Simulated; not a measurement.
# The 1T-CdCl2 monolayer between two gates

How does the 1T-CdCl2 monolayer take up charge from its gate?

Calculated with an electronic-structure code; plane-wave DFT, LDA, built-in PAW, in the first sound run; inputs show where later runs differ.

## Step 1: Starting point

The cell holds 3 atoms: 2 Cl and 1 Cd. Cell: a = 3.910 Å, b = 3.910 Å, c = 34.589 Å, α = 90.0°, β = 90.0°, γ = 120.0°. Vacuum lies along c.

## Step 2: Relaxing the slab

The starting cell is a guess, so the in-plane lattice and the atoms are relaxed first, with the slab cut off from its images along the normal.

input.yaml reads:

```yaml
crystal:
  lattice:
    - [3.91, 0.0, 0.0]
    - [-1.955, 3.3861593288, 0.0]
    - [0.0, 0.0, 34.5888543835]
  atoms:
    - { symbol: Cl, position: [0.6666666667, 0.3333333333, 0.4741411733] }
    - { symbol: Cd, position: [0.0, 0.0, 0.5] }
    - { symbol: Cl, position: [0.3333333333, 0.6666666667, 0.5258588267] }
  periodic: [true, true, false]
kpoints:
  mp_grid: { grid: [12, 12, 1] }
hamiltonian:
  xc: lda
scf:
  occupations: { method: fermi_dirac, width: 0.05 }
  convergence: { dr2_threshold: 1.0e-09 }
relax:
  f_tol: 0.004
  max_steps: 90
  cell: {}
output:
  write_potential: true
  write_density: true
  volumetric_format: npy
```

The run is started by

```
> dft run input.yaml --threads 4 --pin off --max-ram 6144MiB --backend cpu --events-out ev --progress --plain --runs-dir out
```

Numbers of over 12 decimals in the logs are rounded to 6 here.

The program printed:

```text
Warning: relax.cell: scf.convergence.dr2_threshold = 1e-9 eV is looser than the 2.15862920333e-10 eV advised for a relaxation that steers and ends on the stress (1e-10 eV for each atom of the cell: 3, times the square of relax.cell.stress_2d_tol = 0.05 N/m over 11.8 Å (the atoms' height at the walk's start and 5 Å past either face), 4.241e-2 GPa, over a crystal's default 0.05). What an SCF threshold leaves in a stress goes as its square root, and in the free energy as the threshold itself, and one threshold admits the most on a small cell: [figures from the program's tests cut] Set scf.convergence.dr2_threshold to 2.15862920333e-10 eV or tighter. [rest of the remark cut]
Engine: dft, aarch64-unknown-linux-gnu
Pseudopotentials: kind: paw
Pseudopotential: Cl, paw, valence charge 7, recommended cutoff 420 eV (normal), Cl.paw
Pseudopotential: Cd, paw, valence charge 20, recommended cutoff 420 eV (normal), Cd.paw
Functional definition: SPW92
  exchange = slater_x
  correlation = pw_c
Crystal: 3 atoms, lattice volume = 457.952 Å³
Basis set: ecut = 420 eV, 9067 PW (Γ)
Bands: 21, of which v1, the nominal top of the filled ones, is band 17 counted from 1 (16 counted from 0)
Symmetry: 12 space group operations
Space group: P-3m1 (ITA 164), of the structure as read, at distance tolerance 7.7e-5 Å
k-points: 19 of 144
Non-local potential: Cl, projectors of the file, l = 0: 2, l = 1: 2, l = 2: 2
Non-local potential: Cd, projectors of the file, l = 0: 3, l = 1: 2, l = 2: 2, l = 3: 1
PAW form: soft (Blöchl's): semilocal exchange-correlation on the pseudo side does not see the compensation charge
PAW frozen core: Cl, regenerated for the run's functional, and the local potential with it (the file was generated under x = pbe(κ = 0.804, μ = 0.219515), c = pbe(β = 0.066725))
PAW frozen core: Cd, regenerated for the run's functional, and the local potential with it (the file was generated under x = pbe(κ = 0.804, μ = 0.219515), c = pbe(β = 0.066725))
PAW one-centre angular grid: Cl, 110 points (default); XC on 64 Gauss nodes
PAW one-centre angular grid: Cd, 590 points (default); XC on 64 Gauss nodes
Initial density: superposition of atomic densities (neutral atoms: chi_scale 0, normalization atom), corrected by the library's trained network
Initial wavefunctions: pseudopotential atomic-orbital guess
Functional: x = slater, c = lda
SCF iter   1: F=—  HF=-10207.711332 eV  |F-HF|=—  |Δ(HF+E_count)|=         —  Δρ=3.36e-3  dr2=3.67e-2  ethr=1.77e-3  ⟨swp⟩=14.5  Hψ=3368  notcnv=0
preconditioner: auto → Resta (q_TF=auto, 1.769 Å⁻¹)  ε∞=1.5  [insulator: Δε(μ)=3.544 eV  Ē_g=12.763 eV  σ=0.050 eV  W_gap=1.00  n_scr=18 (ndim 8)  ℏωp=8.8 eV  f_vac=0.842  D(μ)=0.00/eV (n_scr^D=0)  ε∞_Penn≈1.5  vacuum switching on, ρ_ref=1.2e-2 e/Å³]
SCF iter   2: F=—  HF=-10207.700681 eV  |F-HF|=—  |Δ(HF+E_count)|=   1.07e-2  Δρ=1.21e-3  dr2=3.70e-3  ethr=1.08e-4  ⟨swp⟩=3.9  Hψ=1207  notcnv=0
SCF iter   3: F=—  HF=-10207.700199 eV  |F-HF|=—  |Δ(HF+E_count)|=   4.82e-4  Δρ=4.08e-4  dr2=3.96e-4  ethr=1.09e-5  ⟨swp⟩=2.5  Hψ=712  notcnv=0
SCF iter   4: F=—  HF=-10207.700188 eV  |F-HF|=—  |Δ(HF+E_count)|=   1.11e-5  Δρ=9.07e-5  dr2=3.61e-5  ethr=1.16e-6  ⟨swp⟩=3.4  Hψ=1002  notcnv=0
SCF iter   5: F=—  HF=-10207.700183 eV  |F-HF|=—  |Δ(HF+E_count)|=   4.94e-6  Δρ=1.12e-5  dr2=4.14e-7  ethr=1.06e-7  ⟨swp⟩=2.7  Hψ=770  notcnv=0
SCF iter   6: F=—  HF=-10207.700229 eV  |F-HF|=—  |Δ(HF+E_count)|=   4.65e-5  Δρ=3.04e-6  dr2=2.89e-8  ethr=1.22e-9  ⟨swp⟩=3.7  Hψ=943  notcnv=0
SCF iter   7: F=—  HF=-10207.700229 eV  |F-HF|=—  |Δ(HF+E_count)|=  9.15e-10  Δρ=4.46e-7  dr2=1.20e-9  ethr=8.51e-11  ⟨swp⟩=3.5  Hψ=883  notcnv=0
SCF iter   8: F=-10207.700229 eV  HF=-10207.700229 eV  |F-HF|=9.28e-11  |Δ(HF+E_count)|=  5.64e-11  Δρ=1.52e-7  dr2=4.98e-11  ethr=2.94e-12  ⟨swp⟩=11.4  Hψ=3113  notcnv=0
SCF 1 converged in 8 iterations: F = -10207.700229 eV  dr2 = 4.98e-11
  greatest PAW one-centre occupation: 1.000 electrons in one spin orbital (limit 2), on the Cd atom at site 1 (counted from 0), in its partial waves of l = 0
relax step   1: F+E_penalty+E_count = -10207.70022933 eV  Δ(F+E_penalty+E_count) = +0.000e0 eV  max|allowed force component| = 3.301e0 eV/Å  Δτ_max = 0.0000 Å  P = +10.332 N/m  Ω = 457.952 Å³  fix = [c, alpha, beta]  reactions: c +0.000 N/m  (8 SCF iters, accepted)
Crystal: 3 atoms, lattice volume = 464.377 Å³
Basis set: ecut = 420 eV, 9211 PW (Γ)
Initial density: handed on by an earlier stage of this run
Initial wavefunctions: those handed on with the density
iter 1 solved again at ethr=1.19e-4 eV; its pass at ethr=3.10e-3 eV (dr2=4.04e-2 eV) is discarded
SCF iter   1: F=—  HF=-10208.733316 eV  |F-HF|=—  |Δ(HF+E_count)|=         —  Δρ=3.08e-3  dr2=4.10e-2  ethr=1.19e-4  ⟨swp⟩=2.6  Hψ=3181  notcnv=0
preconditioner: auto → Resta (q_TF=auto, 1.765 Å⁻¹)  ε∞=1.5  [insulator: Δε(μ)=3.790 eV  Ē_g=12.561 eV  σ=0.050 eV  W_gap=1.00  n_scr=18 (ndim 8)  ℏωp=8.8 eV  f_vac=0.834  D(μ)=0.00/eV (n_scr^D=0)  ε∞_Penn≈1.5  vacuum switching on, ρ_ref=1.1e-2 e/Å³]
SCF iter   2: F=—  HF=-10208.720521 eV  |F-HF|=—  |Δ(HF+E_count)|=   1.28e-2  Δρ=1.40e-3  dr2=3.31e-3  ethr=1.19e-4  ⟨swp⟩=2.7  Hψ=622  notcnv=0
SCF iter   3: F=—  HF=-10208.720065 eV  |F-HF|=—  |Δ(HF+E_count)|=   4.56e-4  Δρ=4.83e-4  dr2=4.03e-4  ethr=9.73e-6  ⟨swp⟩=2.4  Hψ=600  notcnv=0
SCF iter   4: F=—  HF=-10208.720035 eV  |F-HF|=—  |Δ(HF+E_count)|=   3.02e-5  Δρ=1.75e-4  dr2=1.10e-4  ethr=1.19e-6  ⟨swp⟩=2.7  Hψ=828  notcnv=0
SCF iter   5: F=—  HF=-10208.719994 eV  |F-HF|=—  |Δ(HF+E_count)|=   4.09e-5  Δρ=3.31e-5  dr2=2.46e-6  ethr=3.24e-7  ⟨swp⟩=2.7  Hψ=770  notcnv=0
SCF iter   6: F=—  HF=-10208.720057 eV  |F-HF|=—  |Δ(HF+E_count)|=   6.30e-5  Δρ=1.03e-5  dr2=5.83e-7  ethr=7.24e-9  ⟨swp⟩=3.5  Hψ=943  notcnv=0
SCF iter   7: F=—  HF=-10208.720057 eV  |F-HF|=—  |Δ(HF+E_count)|=   1.86e-7  Δρ=3.16e-6  dr2=4.84e-8  ethr=1.71e-9  ⟨swp⟩=3.0  Hψ=740  notcnv=0
SCF iter   8: F=—  HF=-10208.720057 eV  |F-HF|=—  |Δ(HF+E_count)|=   1.48e-8  Δρ=5.42e-7  dr2=1.12e-9  ethr=1.42e-10  ⟨swp⟩=3.3  Hψ=874  notcnv=0
SCF iter   9: F=-10208.720057 eV  HF=-10208.720057 eV  |F-HF|=8.00e-11  |Δ(HF+E_count)|=  3.11e-10  Δρ=3.51e-8  dr2=3.06e-12  ethr=2.94e-12  ⟨swp⟩=10.8  Hψ=2996  notcnv=0
SCF 2 converged in 9 iterations: F = -10208.720057 eV  dr2 = 3.06e-12
relax step   2: F+E_penalty+E_count = -10208.72005706 eV  Δ(F+E_penalty+E_count) = -1.020e0 eV  max|allowed force component| = 1.506e0 eV/Å  Δτ_max = 0.1993 Å  P = +2.765 N/m  Ω = 464.377 Å³  energy of the carried Pulay correction = -8.813e-5 eV  fix = [c, alpha, beta]  reactions: c +0.000 N/m  (9 SCF iters, accepted)
[...]
SCF iter   2: F=—  HF=-10209.061837 eV  |F-HF|=—  |Δ(HF+E_count)|=   1.09e-2  Δρ=1.32e-3  dr2=3.79e-3  ethr=1.04e-4  ⟨swp⟩=2.4  Hψ=609  notcnv=0
SCF iter   3: F=—  HF=-10209.061022 eV  |F-HF|=—  |Δ(HF+E_count)|=   8.15e-4  Δρ=4.24e-4  dr2=3.93e-4  ethr=1.11e-5  ⟨swp⟩=2.1  Hψ=667  notcnv=0
SCF iter   4: F=—  HF=-10209.060940 eV  |F-HF|=—  |Δ(HF+E_count)|=   8.24e-5  Δρ=1.04e-4  dr2=3.13e-5  ethr=1.16e-6  ⟨swp⟩=3.3  Hψ=903  notcnv=0
SCF iter   5: F=—  HF=-10209.060939 eV  |F-HF|=—  |Δ(HF+E_count)|=   7.89e-7  Δρ=2.92e-5  dr2=1.84e-6  ethr=9.20e-8  ⟨swp⟩=2.8  Hψ=787  notcnv=0
SCF iter   6: F=—  HF=-10209.060989 eV  |F-HF|=—  |Δ(HF+E_count)|=   4.98e-5  Δρ=5.07e-6  dr2=5.10e-8  ethr=5.40e-9  ⟨swp⟩=2.9  Hψ=754  notcnv=0
SCF iter   7: F=—  HF=-10209.060989 eV  |F-HF|=—  |Δ(HF+E_count)|=   4.20e-9  Δρ=4.90e-7  dr2=1.05e-9  ethr=1.50e-10  ⟨swp⟩=2.7  Hψ=780  notcnv=0
SCF iter   8: F=-10209.060989 eV  HF=-10209.060989 eV  |F-HF|=2.18e-11  |Δ(HF+E_count)|=  1.86e-10  Δρ=1.02e-7  dr2=4.26e-11  ethr=2.94e-12  ⟨swp⟩=10.3  Hψ=2858  notcnv=0
SCF 3 converged in 8 iterations: F = -10209.060989 eV  dr2 = 4.26e-11
relax step   3: F+E_penalty+E_count = -10209.06098881 eV  Δ(F+E_penalty+E_count) = -3.409e-1 eV  max|allowed force component| = 3.352e-1 eV/Å  Δτ_max = 0.1971 Å  P = -0.549 N/m  Ω = 454.405 Å³  energy of the carried Pulay correction = +4.919e-5 eV  fix = [c, alpha, beta]  reactions: c -0.000 N/m  (8 SCF iters, accepted)
[...]
relax step   4: F+E_penalty+E_count = -10209.11119145 eV  Δ(F+E_penalty+E_count) = -5.020e-2 eV  max|allowed force component| = 6.121e-2 eV/Å  Δτ_max = 0.1019 Å  P = -0.962 N/m  Ω = 438.564 Å³  energy of the carried Pulay correction = +2.736e-4 eV  fix = [c, alpha, beta]  reactions: c -0.000 N/m  (8 SCF iters, accepted)
[...]
relax step   5: F+E_penalty+E_count = -10209.12076840 eV  Δ(F+E_penalty+E_count) = -9.577e-3 eV  max|allowed force component| = 8.858e-2 eV/Å  Δτ_max = 0.0276 Å  P = -0.583 N/m  Ω = 428.870 Å³  energy of the carried Pulay correction = +4.150e-4 eV  fix = [c, alpha, beta]  reactions: c -0.000 N/m  (7 SCF iters, accepted)
[...]
relax step   6: F+E_penalty+E_count = -10209.12384420 eV  Δ(F+E_penalty+E_count) = -3.076e-3 eV  max|allowed force component| = 4.767e-2 eV/Å  Δτ_max = 0.0066 Å  P = +0.080 N/m  Ω = 423.025 Å³  energy of the carried Pulay correction = +5.017e-4 eV  fix = [c, alpha, beta]  reactions: c +0.000 N/m  (7 SCF iters, accepted)
[...]
relax step   7: F+E_penalty+E_count = -10209.12424361 eV  Δ(F+E_penalty+E_count) = -3.994e-4 eV  max|allowed force component| = 9.629e-4 eV/Å  Δτ_max = 0.0091 Å  P = -0.005 N/m  Ω = 422.178 Å³  energy of the carried Pulay correction = +5.143e-4 eV  fix = [c, alpha, beta]  reactions: c -0.000 N/m  (6 SCF iters, accepted)
Initial wavefunctions: pseudopotential atomic-orbital guess (no wavefunctions were taken with the density)
iter 1 solved again at ethr=2.37e-6 eV; its pass at ethr=3.10e-3 eV (dr2=8.06e-4 eV) is discarded
SCF iter   1: F=—  HF=-10209.123707 eV  |F-HF|=—  |Δ(HF+E_count)|=         —  Δρ=4.15e-5  dr2=1.08e-6  ethr=2.37e-6  ⟨swp⟩=4.2  Hψ=5008  notcnv=0
eigensolver tolerance schedule: the retry pair's looser diagonalisation over-reported the residual by 745.59 of it (diagonalisation noise at 1.33 of the residual, at the tolerance the schedule requests for it); recorded, not acted on — ethr = c·dr2/N_el stays at c = 1.0e-1
preconditioner: auto → Resta (q_TF=auto, 1.793 Å⁻¹)  ε∞=1.5  [insulator: Δε(μ)=3.960 eV  Ē_g=12.552 eV  σ=0.050 eV  W_gap=1.00  n_scr=18 (ndim 8)  ℏωp=9.2 eV  f_vac=0.816  D(μ)=0.00/eV (n_scr^D=0)  ε∞_Penn≈1.5  vacuum switching on, ρ_ref=1.1e-2 e/Å³]
SCF iter   2: F=—  HF=-10209.123751 eV  |F-HF|=—  |Δ(HF+E_count)|=   4.45e-5  Δρ=1.91e-5  dr2=2.74e-7  ethr=3.18e-9  ⟨swp⟩=4.4  Hψ=1265  notcnv=0
SCF iter   3: F=—  HF=-10209.123751 eV  |F-HF|=—  |Δ(HF+E_count)|=   5.45e-9  Δρ=5.01e-6  dr2=2.82e-8  ethr=8.07e-10  ⟨swp⟩=2.2  Hψ=538  notcnv=0
SCF iter   4: F=-10209.123751 eV  HF=-10209.123751 eV  |F-HF|=2.26e-10  |Δ(HF+E_count)|=   7.37e-9  Δρ=5.49e-7  dr2=5.98e-10  ethr=2.94e-12  ⟨swp⟩=16.6  Hψ=4125  notcnv=0
SCF 8 converged in 4 iterations: F = -10209.123751 eV  dr2 = 5.98e-10
relax step   8: F+E_penalty+E_count = -10209.12375135 eV  Δ(F+E_penalty+E_count) = +4.923e-4 eV  max|allowed force component| = 1.053e-3 eV/Å  Δτ_max = 0.0000 Å  P = -0.005 N/m  Ω = 422.178 Å³  fix = [c, alpha, beta]  reactions: c -0.000 N/m  stress off target by 5.36e-3 N/m on what of the cell is left free  SCF on the basis re-selected at this cell (its energy is not comparable with the rows above)  (4 SCF iters)
basis re-selected at this cell: Δ(F+E_penalty+E_count) = +4.923e-4 eV, ΔP = -0.000 N/m vs the last step (what re-selecting the basis moved, of the pressure what is left beyond the Pulay correction that the steps carried, after the strain that the cell walked since its last selection, with what the two solves' SCF thresholds leave and, on support functions, any second-order correction that the steps lacked; it is no m [...]
WARN: The output density's exchange-correlation potential varies sharply where the density is thin. Do not read a vacuum level from v_tot or v_xc, or from such a field of the output density. On a cell that repeats whose density bears no net charge and no dipole along the vacuum's axis use v_es (v_loc + v_h of the components); under efield.dipole_correction with no amplitude use v_es + v_field, which holds any externa [...]
SCF converged after 4 iterations
Free energy (F): -10209.123751 eV
Harris-Foulkes:  -10209.123751 eV  (|F-HF|=2.26e-10)
Internal energy: -10209.123751 eV  (E = F + TS)
E sigma→0 (E₀):  -10209.123751 eV
Fermi energy:    -5.960642 eV
--- Per-component energies (eV) ---
  E_band       = -971.941851
  E_kinetic    = 827.325710
  E_local      = -67918.744620  (includes V_loc(G=0)·N_el)
  E_nonlocal   = 103.322248
  E_hartree    = 33509.655401
  E_xc         = -386.320317
  E_vxc        = -462.945906  (∫ρ·V_xc dr)
  E_paw        = -5199.410531  (= ΣΔE_a)
  E_vpaw       = -540.210700  (= ΣTr[D̂ρ^β])
  E_aug_tail   = 0.000211  (compensation charges beyond the density's cutoff)
  E_ewald      = 28853.900593
  E_core_change = 1.147552  (= ΣΔE_core)
  E_smearing   = -0.000000  (= −TS)
  E_closure    = -0.000000  (closes the sum)
  Σ components = -10209.123751   (vs F -10209.123751, Δ=0.00e0)
--- Forces (eV/Å), atoms counted from 1 ---
  atom   1  Cl     0.00000000    -0.00000000    -0.00105291
  atom   2  Cd     0.00000000    -0.00000000     0.00000000
  atom   3  Cl     0.00000000     0.00000000     0.00105291
  max |Σ_I F_I| component: 3.70e-17 eV/Å
--- 2D stress c σ (N/m, compression-positive) ---
       -0.005358      -0.000000      -0.000000
       -0.000000      -0.005358       0.000000
       -0.000000       0.000000      -0.000000
  P = ½ c Tr σ = -0.0054 N/m
--- Band table (eV; the first three rows and the last of 19) ---
  k-point 0: bands = [... 13 lower, -8.6954, -8.6954, -8.0071, -8.0071, -4.0468, -2.0558, -0.3213, -0.2053]
  k-point 1: bands = [... 13 lower, -8.8255, -8.7516, -8.1933, -8.0235, -3.8275, -1.7855 (-1.7855°), -0.2378, -0.1755]
  k-point 2: bands = [... 13 lower, -8.9144, -8.7723, -8.5829, -8.0555, -3.3430, -1.2133 (-1.2133°), -0.2079, 0.0125]
  k-point 18: bands = [... 13 lower, -10.3087, -10.0347, -8.3949, -8.3949, -2.5674, 0.4084, 0.4084, 1.6876]
  ° read free of the cell's end (the report's vacuum.weakly_bound_levels)
--- Relaxed structure (7 steps of the walk, 7 accepted, 1 SCFs on fresh bases) ---
  F+E_penalty+E_count = -10209.12375135 eV   max|allowed force component| = 1.053e-3 eV/Å   (the final SCF, on the basis selected at the relaxed cell)
  cell:  # Å, volume = 422.1785 Å³
    - [3.754176, 0, 0]
    - [-1.877088, 3.251212, 0]
    - [0, 0, 34.5888543835]
  atoms:
    - { symbol: Cl, position: [0.666667, 0.333333, 0.458865] }
    - { symbol: Cd, position: [0, 0, 0.500000] }
    - { symbol: Cl, position: [0.333333, 0.666667, 0.541135] }
```

It took 16 s on 4 threads of Arm Neoverse V2, shared host; peak memory 0.81 GiB.

Relaxation path:

| step | energy less that of the first step (eV) | largest force component (eV/Å) | volume (Å³) |
| --- | --- | --- | --- |
| 1 | 0.0000 | 3.3010 | 457.95 |
| 2 | -1.0198 | 1.5055 | 464.38 |
| 3 | -1.3608 | 0.3352 | 454.41 |
| 4 | -1.4110 | 0.0612 | 438.56 |
| 5 | -1.4205 | 0.0886 | 428.87 |
| 6 | -1.4236 | 0.0477 | 423.02 |
| 7 | -1.4240 | 0.0010 | 422.18 |
| 8* | -1.4235 | 0.0011 | 422.18 |

Relaxation steps marked * repeat the geometry before them on a plane-wave basis chosen anew for their cell, so energy and pressure can jump there.

Forces are held to the 12 operations that the run works with; a distortion that breaks them can't arise in this run.

| cell as run | before | after | change |
| --- | --- | --- | --- |
| a (Å) | 3.910 | 3.754 | -4.0 % |
| b (Å) | 3.910 | 3.754 | -4.0 % |

The atoms that moved most (Å, along periodic axes as changes of fractional coordinates times the final cell, across vacuum about the mean position):

| atom | dx | dy | dz | length |
| --- | --- | --- | --- | --- |
| Cl1 | 0.000 | 0.000 | -0.528 | 0.528 |
| Cl3 | 0.000 | 0.000 | 0.528 | 0.528 |

Final coordinates:

```xyz
3
Lattice="3.7542 0.0000 0.0000 -1.8771 3.2512 0.0000 0.0000 0.0000 34.5889" Properties=species:S:1:pos:R:3
Cl    1.8771    1.0837   15.8716
Cd    0.0000    0.0000   17.2944
Cl    0.0000    2.1675   18.7173
```

This step gave:

```yaml
gap_on_the_k_mesh: 3.960 eV
```

The lattice constant a goes from 3.910 to 3.754 Å.

(Part 1 of 3 ends here.)

[Logs are printed without paths, hosts, clocks, repeated set-up lines and the standing remarks that a program may print on its own settings, such as how far it seeks lower states.]

[Hosts, paths, dates, database ids (printed as entryN), source tags and the programs' standing remarks are cut or masked in the printed files.]

[Maps of the electrostatic potential energy from the program leave out the sawtooth potential of an applied field or a dipole correction, so their vacuum need not be flat; planar profiles and work functions include it.]
